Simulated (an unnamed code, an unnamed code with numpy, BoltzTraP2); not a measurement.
# Carriers in KLiF2 (invented, started as alpha-NaFeO2), part 2 of 2

Aim: where do the bands of KLiF2 (invented, started as alpha-NaFeO2) have their extrema, how heavy are electrons and holes, and what Seebeck coefficient follows?

unnamed code; DFT LDA, scalar-relativistic, plane waves, PAW.

So far, gap on the ground-state mesh (eV): step 2 (a first look on a coarse mesh) 6.31; step 3 (rough relaxation) 6.79; step 4 (relaxation) 6.79; step 5 (tight relaxation) 6.79; step 9 (effective masses) 6.79.

**10. Transport from the interpolated bands**

Boltzmann transport with one relaxation time: doping only moves the chemical potential, and τ drops out of the Seebeck and Hall coefficients.

This step: DFT LDA, scalar-relativistic, plane waves, PAW (unnamed code with numpy post-processing).

Numbers from this step:

```
hole density-of-states mass at 300 K     : 3.53 m_e, all valleys
electron density-of-states mass at 300 K : 0.648 m_e, all valleys; rough where light
gap used                                 : 6.792 eV
```

Rigid bands, constant relaxation time; rows that the mesh does not resolve are left out; y agrees with x. Transport, by row, the first 40 of 48 rows:

```csv
T (K),"doping (cm^-3, + holes)",mu - E_VBM (eV),S x (uV/K),S z (uV/K),sigma/tau x (1/(Ω m s)),sigma/tau z (1/(Ω m s)),kappa_e/tau x (W/(m K s)),kappa_e/tau z (W/(m K s)),S² sigma/tau x (W/(m K² s)),S² sigma/tau z (W/(m K² s)),"R_H, B along z (cm³/C)",Lorenz number (1e-8 V²/K²),conductivity mass (m_e),minority/majority carriers,mean S with tau ~ 1/DOS (uV/K)
300,-1.00e21,7.292,-23.3,-13.4,4.41e19,1.97e19,3.22e14,1.40e14,2.40e10,3.55e9,-0.00624,2.42,0.783,5.20e-124,-6.3
300,-3.00e20,7.03,-46,-41.1,1.42e19,8.04e18,1.00e14,5.60e13,3.01e10,1.36e10,-0.0208,2.35,0.696,4.30e-119,-26.5
300,-1.00e20,6.906,-87.1,-84,4.89e18,2.95e18,3.24e13,1.92e13,3.71e10,2.08e10,-0.0624,2.2,0.664,1.60e-116,-57.8
300,-3.00e19,6.833,-160.6,-157.9,1.49e18,9.22e17,9.02e12,5.45e12,3.85e10,2.30e10,-0.208,2,0.648,9.00e-115,-121.7
300,-1.00e19,6.792,-244.4,-241.9,5.01e17,3.11e17,2.88e12,1.75e12,2.99e10,1.82e10,-0.624,1.91,0.644,1.30e-113,-200.1
300,-3.00e18,6.756,-344.1,-341.6,1.50e17,9.38e16,8.47e11,5.16e11,1.78e10,1.10e10,-2.08,1.87,0.642,1.80e-112,-297.2
300,-1.00e18,6.726,-437.6,-435.1,5.02e16,3.13e16,2.81e11,1.71e11,9.61e9,5.93e9,-6.24,1.85,0.642,1.70e-111,-389.9
300,-1.00e17,6.666,-635.4,-632.9,5.02e15,3.13e15,2.80e10,1.71e10,2.03e9,1.26e9,-62.4,1.85,0.642,1.70e-109,-587.4
300,1.00e17,0.1918,942.3,926.8,6.30e14,1.40e15,6.60e9,1.54e10,5.60e8,1.21e9,61.6,3.58,3.17,1.70e-109,766.9
300,1.00e18,0.1322,744,728.6,6.30e15,1.40e16,6.60e10,1.54e11,3.49e9,7.45e9,6.16,3.57,3.17,1.70e-111,568.6
300,3.00e18,0.1037,649.7,634.4,1.89e16,4.20e16,1.98e11,4.60e11,7.98e9,1.69e10,2.05,3.57,3.18,1.90e-112,474.1
300,1.00e19,0.0724,547.2,532.1,6.29e16,1.40e17,6.56e11,1.53e12,1.88e10,3.95e10,0.615,3.57,3.19,1.70e-113,371.1
300,3.00e19,0.0434,455.9,441.6,1.88e17,4.14e17,1.94e12,4.52e12,3.90e10,8.08e10,0.204,3.55,3.21,1.90e-114,278.6
300,1.00e20,0.0105,363,351.2,6.13e17,1.34e18,6.22e12,1.44e13,8.08e10,1.65e11,0.0608,3.49,3.3,1.60e-115,181.8
300,3.00e20,-0.0218,291.8,286,1.77e18,3.74e18,1.67e13,3.79e13,1.51e11,3.06e11,0.0198,3.27,3.48,1.50e-116,103.5
300,1.00e21,-0.0607,229.6,233.8,5.46e18,1.13e19,4.28e13,9.00e13,2.88e11,6.15e11,0.00557,2.64,3.81,1.00e-117,38.3
600,-1.00e21,7.285,-47.1,-25,4.39e19,1.90e19,6.35e14,2.44e14,9.72e10,1.19e10,-0.00624,2.36,0.792,9.30e-62,-13.8
600,-3.00e20,7.021,-88.5,-78.2,1.41e19,7.78e18,1.88e14,9.68e13,1.10e11,4.76e10,-0.0208,2.19,0.705,5.10e-59,-53.7
600,-1.00e20,6.886,-152.5,-145.1,4.82e18,2.84e18,5.94e13,3.25e13,1.12e11,5.97e10,-0.0625,2.02,0.677,2.10e-57,-110.3
600,-3.00e19,6.794,-242.6,-236.1,1.46e18,8.79e17,1.71e13,9.53e12,8.62e10,4.90e10,-0.208,1.91,0.666,4.20e-56,-195.4
600,-1.00e19,6.728,-332.9,-326.8,4.90e17,2.96e17,5.59e12,3.14e12,5.43e10,3.16e10,-0.625,1.87,0.662,4.50e-55,-283.7
600,-3.00e18,6.662,-435.1,-429.1,1.47e17,8.91e16,1.67e12,9.37e11,2.79e10,1.64e10,-2.08,1.85,0.661,5.30e-54,-385.1
600,-1.00e18,6.604,-529.4,-523.4,4.91e16,2.97e16,5.54e11,3.12e11,1.38e10,8.14e9,-6.25,1.85,0.661,4.90e-53,-479.1
600,-1.00e17,6.485,-727.6,-721.6,4.91e15,2.97e15,5.54e10,3.12e10,2.60e9,1.55e9,-62.5,1.85,0.661,4.90e-51,-677.2
600,1.00e17,0.4953,1125,1110,4.48e14,9.12e14,4.94e9,8.44e9,5.67e8,1.13e9,41.5,1.69,4.67,4.90e-51,943.1
600,1.00e18,0.3762,926.2,912.1,4.48e15,9.12e15,4.94e10,8.43e10,3.84e9,7.59e9,4.15,1.69,4.68,4.90e-53,744.7
600,3.00e18,0.3194,831.5,817.5,1.34e16,2.74e16,1.48e11,2.53e11,9.29e9,1.83e10,1.38,1.69,4.68,5.40e-54,650.1
600,1.00e19,0.2571,727.8,713.8,4.48e16,9.12e16,4.94e11,8.42e11,2.37e10,4.65e10,0.415,1.69,4.68,4.90e-55,546.5
600,3.00e19,0.2002,633.4,619.3,1.34e17,2.73e17,1.48e12,2.52e12,5.39e10,1.05e11,0.138,1.68,4.68,5.40e-56,452.2
600,1.00e20,0.1377,530.3,516.3,4.47e17,9.09e17,4.89e12,8.31e12,1.26e11,2.42e11,0.0412,1.67,4.69,4.90e-57,350
600,3.00e20,0.0801,437.3,423.4,1.33e18,2.70e18,1.44e13,2.43e13,2.55e11,4.85e11,0.0135,1.65,4.72,5.30e-58,259.4
600,1.00e21,0.0153,338.5,324.6,4.36e18,8.81e18,4.54e13,7.49e13,4.99e11,9.29e11,0.00383,1.58,4.82,4.60e-59,168.8
900,-1.00e21,7.272,-72.4,-36.5,4.35e19,1.79e19,9.66e14,3.04e14,2.28e11,2.38e10,-0.00625,2.37,0.806,8.00e-41,-23.6
900,-3.00e20,7.003,-125.8,-107.8,1.39e19,7.39e18,2.72e14,1.20e14,2.20e11,8.58e10,-0.0208,2.1,0.72,8.50e-39,-79.2
900,-1.00e20,6.854,-200.2,-186.3,4.75e18,2.68e18,8.64e13,4.12e13,1.90e11,9.31e10,-0.0625,1.95,0.694,1.80e-37,-149.8
900,-3.00e19,6.736,-295.7,-283.3,1.44e18,8.29e17,2.52e13,1.23e13,1.26e11,6.65e10,-0.208,1.88,0.685,2.70e-36,-242.8
900,-1.00e19,6.643,-387.9,-375.8,4.81e17,2.79e17,8.34e12,4.10e12,7.23e10,3.94e10,-0.625,1.86,0.682,2.70e-35,-334.1
900,-3.00e18,6.547,-490.7,-478.8,1.44e17,8.39e16,2.49e12,1.23e12,3.48e10,1.92e10,-2.08,1.85,0.681,3.10e-34,-436.6
900,-1.00e18,6.461,-585.1,-573.3,4.81e16,2.80e16,8.30e11,4.10e11,1.65e10,9.20e9,-6.25,1.85,0.68,2.80e-33,-530.9
900,-1.00e17,6.282,-783.4,-771.6,4.81e15,2.80e15,8.30e10,4.10e10,2.95e9,1.67e9,-62.5,1.85,0.68,2.80e-31,-729.1
```

Mean of the diagonal. The Seebeck coefficient by p-type doping:

```csv
p-type doping (cm^-3),300 K (μV/K),600 K (μV/K),900 K (μV/K)
1.0e17,937,1120,1168
1.0e18,739,922,970
3.0e18,645,827,875
1.0e19,542,723,772
3.0e19,451,629,677
1.0e20,359,526,573
3.0e20,290,433,479
1.0e21,231,334,376
```

Density of states against energy, zero at the valence-band maximum; read off at these points:

energy (eV), density of states (states/eV/cell) and a bar:
```
    -1.50        7.5 #################
    -1.25        3.1 #######
    -1.00        5.4 ############
    -0.75        6.2 ##############
    -0.50        7.9 ##################
    -0.25       13.2 ##############################
     0.00        0.1 
     0.25        0.0 
     0.50        0.0 
     0.75        0.0 
     1.00        0.0 
     1.25        0.0 
     1.50        0.0 
     1.75        0.0 
     2.00        0.0 
     2.25        0.0 
     2.50        0.0 
     2.75        0.0 
     3.00        0.0 
     3.25        0.0 
     3.50        0.0 
     3.75        0.0 
     4.00        0.0 
     4.25        0.0 
     4.50        0.0 
     4.75        0.0 
     5.00        0.0 
     5.25        0.0 
     5.50        0.0 
     5.75        0.0 
     6.00        0.0 
     6.25        0.0 
     6.50        0.0 
     6.75        0.0 
     7.00        0.1 
     7.25        0.2 
     7.50        0.3 #
     7.75        1.1 ###
     8.00        1.3 ###
     8.25        1.5 ###
```

Settings: bands on 18×18×18 points, 3242 star functions (5 a point), sums on 120×120×120; no shift of the gap.

The thermal density-of-states mass of electrons, 0.65 mₑ, agrees with 0.64 mₑ from the curvature and the valley count.

**11. The same bands in BoltzTraP2**

BoltzTraP2 reads the same dense bands, as an independent check.

This step: DFT LDA, scalar-relativistic, plane waves, PAW; rigid bands, constant relaxation time (BoltzTraP2 26.3.1).

The run is started by

```sh
$ btp2 -vv -n 2 interpolate -m 5 -e -0.19 -E 0.19 boltztrap.boltztrap
$ btp2 -vv -n 2 integrate interpolation.bt2 250:800:250
```

It took 6.1 s on 2 threads of Arm Neoverse V2, shared host; peak memory 0.67 GiB; 7 s of CPU time.

Resolved: 1.6 or more steps of the interpolation mesh to the thermal or Fermi wavevector, and some 400 points in the thermal shell; interpolated between the rows of .condtens and .halltens to the stated doping; y agrees with x. Transport, by row:

```csv
T (K),"doping (cm^-3, + holes)",mu - E_VBM (eV),S x (uV/K),S z (uV/K),sigma/tau x (1/(Ω m s)),sigma/tau z (1/(Ω m s)),kappa_e/tau x (W/(m K s)),kappa_e/tau z (W/(m K s)),"R_H xyz, B along z (cm³/C)",resolved by the mesh
250,-1.00e21,7.293,-18.4,-10.5,4.21e19,1.97e19,2.82e14,1.18e14,-0.00655,yes
250,-3.00e20,7.031,-36.8,-32.6,1.45e19,8.10e18,8.10e13,4.70e13,-0.0204,yes
250,-1.00e20,6.908,-72.9,-69.9,4.95e18,3.04e18,2.77e13,1.66e13,-0.0618,no
250,-3.00e19,6.837,-144.7,-143.7,1.46e18,9.13e17,7.87e12,4.75e12,-0.214,no
250,-1.00e19,6.799,-219.9,-221.1,4.88e17,3.02e17,2.53e12,1.54e12,-0.644,no
250,-1.00e18,6.742,-408.4,-409.8,4.95e16,3.05e16,2.45e11,1.50e11,-6.35,no
250,1.00e18,0.0988,677.7,653.2,6.89e15,1.61e16,6.08e10,1.46e11,6.29,yes
250,1.00e19,0.0487,482,458.1,6.87e16,1.60e17,6.11e11,1.46e12,0.627,yes
250,3.00e19,0.0241,392.4,370,2.05e17,4.69e17,1.82e12,4.35e12,0.208,yes
250,1.00e20,-0.0049,305,287.2,6.66e17,1.48e18,5.92e12,1.40e13,0.062,yes
250,3.00e20,-0.0346,245.5,237,1.89e18,3.98e18,1.61e13,3.74e13,0.0203,yes
250,1.00e21,-0.0708,200.9,208.4,5.73e18,1.16e19,3.99e13,8.63e13,0.00577,yes
500,-1.00e21,7.288,-39.2,-21.2,4.38e19,1.92e19,5.36e14,2.14e14,-0.00627,yes
500,-3.00e20,7.024,-74.9,-65.6,1.41e19,7.88e18,1.60e14,8.56e13,-0.0209,yes
500,-1.00e20,6.894,-133.1,-126.9,4.86e18,2.91e18,5.03e13,2.84e13,-0.0623,yes
500,-3.00e19,6.809,-220.9,-216.4,1.47e18,8.98e17,1.43e13,8.21e12,-0.209,yes
500,-1.00e19,6.751,-309.8,-306,4.90e17,3.00e17,4.69e12,2.70e12,-0.63,yes
500,-1.00e18,6.647,-505.2,-501.9,4.90e16,3.01e16,4.65e11,2.69e11,-6.3,yes
500,1.00e18,0.2901,891.8,881.3,4.86e15,1.02e16,5.32e10,1.01e11,4.85,yes
500,1.00e19,0.1908,693.8,683.2,4.85e16,1.02e17,5.35e11,1.01e12,0.484,yes
500,3.00e19,0.1434,599.6,589,1.46e17,3.04e17,1.60e12,3.01e12,0.161,yes
500,1.00e20,0.0911,497.3,487,4.83e17,1.01e18,5.26e12,9.82e12,0.0479,yes
500,3.00e20,0.0426,406.4,396.6,1.43e18,2.98e18,1.53e13,2.80e13,0.0157,yes
500,1.00e21,-0.0125,312.1,303.2,4.65e18,9.60e18,4.63e13,8.17e13,0.00442,yes
750,-1.00e21,7.279,-59.3,-30.7,4.37e19,1.84e19,7.96e14,2.79e14,-0.00625,yes
750,-3.00e20,7.013,-107.9,-93.4,1.40e19,7.60e18,2.29e14,1.11e14,-0.0209,yes
750,-1.00e20,6.872,-178,-167.1,4.78e18,2.78e18,7.25e13,3.74e13,-0.0625,yes
750,-3.00e19,6.766,-271.7,-262.4,1.45e18,8.59e17,2.10e13,1.10e13,-0.209,yes
750,-1.00e19,6.687,-363.2,-354.5,4.84e17,2.88e17,6.92e12,3.66e12,-0.627,yes
750,-1.00e18,6.535,-560.1,-551.7,4.84e16,2.89e16,6.87e11,3.64e11,-6.27,yes
750,1.00e18,0.51,957,938.9,4.09e15,8.00e15,4.48e10,6.99e10,3.29,yes
750,1.00e19,0.3612,759,740.6,4.09e16,8.00e16,4.56e11,7.04e11,0.329,yes
750,3.00e19,0.2901,664.4,646,1.23e17,2.40e17,1.37e12,2.11e12,0.109,yes
750,1.00e20,0.2121,560.9,542.5,4.09e17,7.98e17,4.56e12,7.00e12,0.0327,yes
750,3.00e20,0.1405,466.9,448.4,1.22e18,2.38e18,1.36e13,2.07e13,0.0107,yes
750,1.00e21,0.0606,365.3,346.6,4.03e18,7.82e18,4.40e13,6.66e13,0.00307,yes
```

**12. Summary of results**

| Item | Value |
| --- | --- |
| gap | 6.792 eV, direct |
| valence-band maximum | Γ |
| conduction-band minimum | Γ |
| electron masses (mₑ) | 0.55, 0.553, 0.862 |
| hole masses (mₑ) | 0.694, 4.33, 4.56 |
| Seebeck coefficient at 300 K, n-type 1e19 cm⁻³ (x, y, z) | -244, -244, -242 µV/K |
| Seebeck coefficient at 300 K, p-type 1e19 cm⁻³ (x, y, z) | 547, 547, 532 µV/K |

In words: KLiF2 (invented, started as alpha-NaFeO2) has a direct gap of 6.79 eV at this level, from Γ to Γ, with conductivity masses of 0.63 mₑ (from the curvature) for electrons and 1.6 mₑ for holes. The conduction valley is anisotropic: its heaviest mass is 1.6 times its lightest. At 1e20 cm⁻³ and 300 K the power factor over τ is larger for holes, by a factor of 3.4; equal relaxation times are assumed, which favours heavy bands. Between 1e17 and 1e18 cm⁻³ the Seebeck coefficient of holes falls by 198 µV/K, the (k/e) ln 10 = 198 µV/K a decade of a non-degenerate gas. At 300 K and 1e18 cm⁻³ the holes give a Lorenz number of 3.57e-8 V²/K², against 1.86e-8 for one parabolic band: non-parabolic or further bands raise it, and so does an edge that the interpolation resolves poorly, so the value is rough. Holes in wide-gap halides tend to trap themselves and hop, and such crystals are hard to dope, so the p-type rows are formal. Semilocal functionals usually give gaps that are too small, and light masses that are too light along with them. The structure was built on a prototype and is not known to exist; its stability against other structures was not tested. Principal masses come from a fit over all directions and scatter against single directions by up to about 15 % where the bands are not parabolic. Heavy hole masses rest on level differences of a few meV, which the changing plane-wave count disturbs at this cutoff; they can be off by a quarter.

[Launcher and loader lines and one remark on files are left out of these logs.]

[Logs are printed without paths, hosts, clocks, repeated set-up lines and the standing remarks that a program may print on its own settings, such as how far it seeks lower states.]

[Hosts, paths, dates, database ids (printed as entryN), source tags and the programs' standing remarks are cut or masked in the printed files.]
